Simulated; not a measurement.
# Calculated records

InH (model cell, started as wurtzite): the cell at rest. Symmetry: P6_3mc, No. 186, hexagonal system. The conventional cell has a = 3.260 Å, b = 3.260 Å, c = 6.827 Å, α = 90.00°, β = 90.00°, γ = 120.00°. Nearest to In lie 1 H at 2.02 Å. Nearest to H lie 1 In at 2.02 Å. Farther neighbours are not listed. The calculation used DFT PBEsol, scalar-relativistic, plane waves, PAW, with cutoff 420 eV, 15×15×8 k-mesh, Methfessel-Paxton occupations, smearing width 0.2 eV in one of its runs. The space group after relaxation (within 0.01 Å) is P6_3mc. The lattice constant a is 3.260 Å and the lattice constant b is 3.260 Å. The lattice constant c is 6.827 Å and the volume per atom is 15.7 Å³. It took 4 runs, 85 s in all on 4 threads of Arm Neoverse V2, shared host (the runs of this entry). The largest force component left is 0.019 meV/Å and the pressure is -0.002 GPa, within the tolerances set. The cell now holds 15.71 Å³/atom. The relaxation keeps the symmetry of its start, so it says nothing on stability against lower symmetry. The structure was built from a prototype and need not be the compound's stable phase. The starting cell was built on a prototype and not taken from a measurement, so the phase need not exist.

```xyz
4
Lattice="3.2602 0.0000 0.0000 -1.6301 2.8234 0.0000 0.0000 0.0000 6.8270" Properties=species:S:1:pos:R:3 pbc="T T T"
In    0.0000    1.8823    0.2706
In    1.6301    0.9411    3.6841
H     0.0000    1.8823    2.2895
H     1.6301    0.9411    5.7030
```

[Logs are printed without paths, hosts, clocks, repeated set-up lines and the standing remarks that a program may print on its own settings, such as how far it seeks lower states.]

[Hosts, paths, dates, database ids (printed as entryN), source tags and the programs' standing remarks are cut or masked in the printed files.]
